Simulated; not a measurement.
# Ge_Ga in GaN (F-43m), charge −1, part 2 of 2

Wanted: the geometry of Ge_Ga at charge −1 in GaN (F-43m), and the states that it brings. We take a cell of 54 host atoms with 1 Ga taken out and 1 Ge put in.

Plane-wave PAW DFT, r2SCAN; relaxation and single points of a defect supercell at fixed charge in a uniform background.

So far: Starting point; Relaxation, r2SCAN.

**3. Levels and charges at this geometry**

Level of this step: plane-wave PAW DFT, r2SCAN; single point of a charged defect supercell on the structure relaxed with r2SCAN; PAW set soft_1.

This run also reports how far each state near the gap is spread.

Input file qm1.point/input.yaml:

```yaml
crystal:
  checkpoint: "../qm1.relax.run"
  host: checkpoint
total_charge: -1
basis:
  ecutwfc: 500
  xc_grid: 2
hamiltonian:
  xc: r2scan
  pseudopotentials: { kind: paw, paw: { folder: soft_1 } }
kpoints:
  mp_grid: { grid: [2, 2, 2], shift: [0.5, 0.5, 0.5] }
scf:
  occupations: { method: fixed }
  max_iter: 100
output:
  forces: true
  eigenvalues: true
  charged_corrections:
    epsilon: 6.0
    static_epsilon: 10.56
    defect_position: [0.333333, 0.666667, 0.666667]
  eigenstates: { localisation: true }
  populations: true
  band_densities: [{ bands: [v1, v1] }, { bands: [c1, c1] }]
  write_density: true
  write_potential: true
  volumetric_format: npy
checkpoint:
  read: "../qm1.relax.run"
  write: "../qm1.point.run"
  compress: false
  write_wavefunctions: false
  write_every: 100000
```

The run is started by

```console
dft run input.yaml --threads 4 --pin off --max-ram 15073MiB --backend cpu --events-out ev --progress --plain --runs-dir out
```

Numbers of over 12 decimals in the logs are rounded to 6 here.

Log:

```text
[...]
Warning: the atoms were moved onto the symmetric positions of the space group found under crystal.symmetry.tolerance 1.0e-5 (fractional; [...]
Warning: at least one further symmetry operation maps every atom of the structure, as the run holds it, onto an atom to within 2.12e-5 (fractional), and is not used: no operation is sought that the atoms, as the run holds them, miss by more than 2.00e-5, [...]
Warning: checkpoint.read: the run can stay near the saved state's solution: 46 site(s) moved relative to the saved geometry (max |Δs| = 6.249e-6 fractional); [...]
crystal.checkpoint: the structure is that of <dir>, a `relax` run, at its step 5: its result, under r2scan at a charge of -1 e; 54 atoms read, 0 with a starting moment; crystal.structure_sha256 for this input is
[...]
Crystal: 54 atoms, lattice volume = 614.353 Å³
Basis set: ecut = 500 eV, 15593 PW (Γ), exchange–correlation on 144×144×144 points (8 copies of the dense FFT grid, shifted against one another)
Bands: 298, of which v1, the nominal top of the filled ones, is band 244 counted from 1 (243 counted from 0)
Symmetry: 2 space group operations
[...]
k-points: 3 of 8 (time reversal used)
[...]
SCF iter   2: F=-113259.118934 eV  HF=-113259.118934 eV  |F-HF|=2.62e-9  |Δ(HF+E_count)|=   2.98e-7  Δρ=1.26e-6  dr2=9.90e-9  dr2_τ=1.75e-10  ethr=4.45e-12  ⟨swp⟩=14.7  Hψ=7063  notcnv=0
SCF 1 converged in 2 iterations: F = -113259.118934 eV  dr2 = 9.90e-9
[...]
SCF converged after 2 iterations
Free energy (F): -113259.118934 eV
[...]
Internal energy: -113259.118934 eV  (E = F + TS)
E sigma→0 (E₀):  -113259.118934 eV
Fermi energy:    13.224947 eV
[...]
--- Forces (eV/Å), atoms counted from 1 ---
  atom   1  Ga     0.00289074    -0.00096024     0.00036703
  atom   2  N      0.00008739    -0.00055691    -0.00054071
  [... 2 atoms left out ...]
  atom   5  Ga    -0.00260533     0.00231567    -0.00145445
  [... 7 atoms left out ...]
  atom  13  Ga    -0.00177184    -0.00221158     0.00245555
  [... 4 atoms left out ...]
  atom  18  N     -0.00043063     0.00072061     0.00124492
  [... 2 atoms left out ...]
  atom  21  Ga    -0.00145445     0.00231567    -0.00260533
  [... 1 atom left out ...]
  atom  23  Ga    -0.00386260     0.00128792    -0.00386260
  [... 6 atoms left out ...]
  atom  30  N      0.00210394    -0.00127787     0.00210394
  [... 3 atoms left out ...]
  atom  34  N      0.00124492     0.00072061    -0.00043063
  atom  35  Ge     0.00040022     0.00100131     0.00040022
  atom  36  N     -0.00058949    -0.00118351    -0.00058949
  [... 14 atoms left out ...]
  atom  51  Ga     0.00245555    -0.00221158    -0.00177184
  [... 3 atoms left out ...]
  max |Σ_I F_I| component: 1.68e-3 eV/Å
--- Charged-cell corrections in eV (Makov–Payne, q = -1.000 e, ε = 6.000 of the electrons, 10.560 with the ions) ---
[...]
E_corr1          = +0.407697  (monopole, q²α_M/2εL)
  F Makov-Payne    = n/a  (the rows are of the electrons' constant alone; dft place-levels tells what screens the charge)
[...]
--- Band table (eV) ---
[...]
[... further k-points left out ...]
--- Löwdin populations: 54 sites ---
  site symbol       q [e]
     0     Ga     12.1941
     1      N      5.8204
  [... 2 atoms left out ...]
     4     Ga     12.2040
  [... 7 atoms left out ...]
    12     Ga     12.2040
  [... 4 atoms left out ...]
    17      N      5.7946
  [... 2 atoms left out ...]
    20     Ga     12.2040
  [... 1 atom left out ...]
    22     Ga     12.2040
  [... 6 atoms left out ...]
    29      N      5.7946
  [... 3 atoms left out ...]
    33      N      5.7946
    34     Ge     12.8996
    35      N      5.7948
  [... 14 atoms left out ...]
    50     Ga     12.2040
  [... 3 atoms left out ...]
  spilling = 0.001776 (of n_electrons = 488.000000)
--- Band densities, each state counted as filled ---
  window                                       electrons  max residual (eV)  cut levels
  bands: [v1, v1]                               2.000000            7.8e-10           0
  bands: [c1, c1]                               2.000000             2.7e-4           0
```

Elapsed: 57 s, on 4 threads of Arm Neoverse V1, shared host; peak memory 3.5 GiB; 3.7 min of CPU time.

From eigenstates.tsv, first k-point; energies on the run's zero. The participation number counts the atoms that a state is spread over, of 54; bands count from 0.

```csv
spin,band,energy (eV),occupation,participation,largest share on,share
both,238,8.720,2.00,31.3,N6,0.05
both,239,8.943,2.00,35.7,N50,0.04
both,240,8.943,2.00,35.7,N4,0.04
both,241,9.409,2.00,33.5,N44,0.04
both,242,9.409,2.00,33.5,N2,0.04
both,243,12.206,2.00,51.7,Ge35,0.03
both,244,13.862,0.00,36.8,Ge35,0.09
both,245,13.978,0.00,46.6,Ge35,0.05
both,246,13.978,0.00,46.6,Ge35,0.05
both,247,14.022,0.00,48.1,Ge35,0.04
both,248,14.347,0.00,37.1,Ge35,0.09
```

Under r2SCAN at the first k-point of a 2×2×2 shifted mesh, the highest filled state is spread over 52 of 54 atoms, and the lowest empty one, 1.66 eV above it, is spread over 37 of 54 atoms.

Valence electrons by atom (Löwdin), nearest atoms first, with the excess over far atoms of the same element, which can also hold differences between inequivalent host sites (the log counts sites from 0):

| atom | distance from the centre (Å) | electrons | excess |
| --- | --- | --- | --- |
| Ge35 | 0.00 | 12.900 | - |
| N34 | 1.90 | 5.795 | -0.025 |
| N18 | 1.90 | 5.795 | -0.025 |
| N36 | 1.90 | 5.795 | -0.025 |
| N30 | 1.90 | 5.795 | -0.025 |
| Ga21 | 3.19 | 12.204 | 0.008 |
| Ga5 | 3.19 | 12.204 | 0.008 |
| Ga23 | 3.19 | 12.204 | 0.008 |

Smooth density of the highest filled band in the ac plane at fractional y = 0.667, through the centre, with atoms of Ga and Ge within 0.45 Å of it.

Ten even steps from '_' (-4.24 × 1e-2 Å⁻³) to '@' (1.82 × 1e-2 Å⁻³), each cell a mean:
```
++################++**%%############****##############
######################%%%%%%########################%%
######################################################
######################################################
####%%@@####%%%%%%####@@%%######%%######%%%%######%%##
####%%@@@@##%%@@@@%%##%%@@%%####%%%%######%%######%%%%
########%%####%%%%%%%%##%%############################
==############%%--__##%%##########++==##############++
++##########%%@@%%--##@@%%##########++**##############
##############%%@@%%%%@@@@%%##########################
######################################################
######################%%##############################
####%%%%##############@@@@##############%%%%##########
######%%##############%%@@%%##############%%##########
######################################################
++##############++==##############++==##############**
****##############++**%%%%######%%##++**##############
########################%%%%##########################
######################################################
######################################################
######################%%%%##############%%%%##########
######%%################%%################%%##########
######################################################
==##############++==##############**++##############++
```
Columns run along a (9.5 Å), rows up along c (9.5 Å). Atoms in or near the plane, at fractional coordinates: Ga at (0.00, 0.00), Ga at (0.00, 0.33), Ga at (0.00, 0.67), Ga at (0.33, 0.00), Ga at (0.33, 0.33), Ge at (0.33, 0.67), Ga at (0.67, 0.00), Ga at (0.67, 0.33), Ga at (0.67, 0.67).

Smooth density of the lowest empty band in the ac plane at fractional y = 0.667, through the centre, with atoms of Ga and Ge within 0.45 Å of it.

Values in units of 1e-2 Å⁻³, 13 rows by 16 columns, each cell a mean:
```
 0.6  0.2  0.4  0.4  0.4  0.4  0.3  0.5  0.5  0.6  0.4  0.3  0.3  0.5  0.8  0.7
 0.4  0.1  0.4  0.6  0.6  0.3  0.1  0.3  0.6  0.7  0.5  0.2  0.2  0.5  0.7  0.7
 0.3  0.4  0.5  0.5  0.9  0.5  0.2  0.3  0.3  0.5  0.4  0.2  0.2  0.2  0.4  0.5
 0.3  0.2  0.3  0.5  1.1  0.4  0.2  0.3  0.1  0.2  0.4  0.1  0.2  0.2  0.2  0.4
 0.7  0.2  0.4  1.4  2.6 -0.1  0.8  0.7  0.5  0.3  0.6  0.5  0.2  0.4  0.4  0.4
 0.2  0.1  0.4  1.0  2.0  1.8  0.8  0.7  0.7  0.5  0.3  0.1  0.3  0.5  0.6  0.5
 0.2  0.1  0.2  0.4  0.6  0.4  0.3  0.5  0.4  0.4  0.3  0.1  0.2  0.3  0.5  0.4
 0.1  0.1  0.2  0.1  0.2  0.2  0.2  0.5  0.1  0.2  0.2  0.1  0.1  0.1  0.2  0.2
 0.7  0.1  0.3  0.3  0.3  0.9  0.2  0.3  0.4  0.6  0.8  0.5  0.2  0.3  0.4  0.4
 0.3  0.2  0.5  0.6  0.5  0.3  0.2  0.5  0.7  0.9  0.7  0.3  0.3  0.6  0.7  0.6
 0.3  0.1  0.3  0.5  0.5  0.3  0.1  0.2  0.5  0.6  0.5  0.2  0.2  0.4  0.6  0.6
 0.2  0.1  0.2  0.2  0.3  0.2  0.2  0.2  0.2  0.3  0.2  0.1  0.2  0.2  0.2  0.3
 0.6  0.1  0.2  0.1  0.3  0.8  0.1  0.2  0.2  0.3  0.6  0.2  0.1  0.2  0.3  0.6
```
Columns run along a (9.5 Å), rows up along c (9.5 Å). Atoms in or near the plane, at fractional coordinates: Ga at (0.00, 0.00), Ga at (0.00, 0.33), Ga at (0.00, 0.67), Ga at (0.33, 0.00), Ga at (0.33, 0.33), Ge at (0.33, 0.67), Ga at (0.67, 0.00), Ga at (0.67, 0.33), Ga at (0.67, 0.67).

Electrostatic potential energy in the ac plane at fractional y = 0.667, through the centre, with atoms of Ga and Ge within 0.45 Å of it. With pseudopotentials it is smooth inside the atoms' cores, unlike the true potential.

Ten even steps from '_' (-7 eV) to '@' (50 eV), each cell a mean:
```
@@%%::..----::..**@@%%::..----::..**@@%%::..----::..++
----....::----::..----....::----::..----....::----::..
::....::--------::::....::--------::......::--------::
--::::::------------::::::------------::::::----------
--::..__::::::::::::::__..::::::::::--::....::--::::::
..::..__..::________::..__..::........::..__..::......
++..::::::::__________..::::::..==##++::::::::::..==##
@@**..::--::____________::--::..==@@@@**..::--::..==@@
@@%%::..----::__________..::--::..**@@%%--..----::..**
----....::----::________..::----::..--==::..::----::..
......::--------::..__..::::------::......::--------::
--::::::----------::::::::------------::::::----------
--::....::::::::::::::____::::::::::::::....::::::::::
..::..__..::........::..__..::........::..__..::......
++::::::::::..==##++..::::::::..==##++::::::::::..==##
@@**..::--::..==@@@@++..::--::..==@@@@**..::--::..==@@
@@%%::..----::..**@@%%::..----::..**@@%%--..----::..**
----....::----::..----....::----::..----::..::----::..
......::--------::......::--------::......::--------::
--::::::------------::::::------------::::::----------
::::....::::::::::::::....::--::::::--::....::::::::::
..::..__..::........::..__..::........::..__..::......
++::::::::::..==##++::::::::::..==##++::::::::::..==##
@@**..::--::..==@@@@**..::--::..==@@@@**..::--::..==@@
```
Columns run along a (9.5 Å; values clipped at the 3rd and 97th percentile), rows up along c (9.5 Å). Atoms in or near the plane, at fractional coordinates: Ga at (0.00, 0.00), Ga at (0.00, 0.33), Ga at (0.00, 0.67), Ga at (0.33, 0.00), Ga at (0.33, 0.33), Ge at (0.33, 0.67), Ga at (0.67, 0.00), Ga at (0.67, 0.33), Ga at (0.67, 0.67).

**4. What came out**

```json
{
 "charge": "−1",
 "total moment": "none, the run has no spin polarisation",
 "energy gained in the first finished relaxation of this state as set up": "1.41 eV, from the randomly displaced start",
 "largest displacement from the ideal sites": "0.05 Å",
 "neighbours of Ge35": "N 1.90, N 1.90, N 1.90, N 1.90, Ga 3.19, Ga 3.19, Ga 3.19, Ga 3.19, Ga 3.19, Ga 3.19, Ga 3.19, Ga 3.19, Ga 3.19, Ga 3.19 Å",
 "move of Ge35 off its site": "0.00 Å",
 "highest filled state at the first k-point": "spread over 52 of 54 atoms",
 "lowest empty state at the first k-point": "1.66 eV above it, spread over 37 of 54 atoms"
}
```

**Reading.** At charge −1 the cell relaxes by 1.41 eV from its start (a figure that depends in part on that start) in its first finished relaxation; after the last one (r2SCAN) atoms stand up to 0.05 Å from the ideal sites; at the first k-point the highest filled state is spread over 52 of 54 atoms and the lowest empty one lies 1.66 eV above it. The energy fell by 1.410 eV from the randomly displaced start; against the sites as typed, N34 ends farthest off, by 0.05 Å, once the mean shift is taken out. What this leaves open: r2SCAN makes the gap too small and tends to spread out bound carriers.

[Logs are printed without paths, hosts, clocks, repeated set-up lines and the standing remarks that a program may print on its own settings, such as how far it seeks lower states.]

[Hosts, paths, dates, database ids (printed as entryN), source tags and the programs' standing remarks are cut or masked in the printed files.]

[A defect's name tells the site on which it was built; relaxed atoms can leave that site.]

[For some hosts the program warned that the k-mesh of the response run may be too coarse for force constants and the static dielectric constant; such warnings are not shown here.]
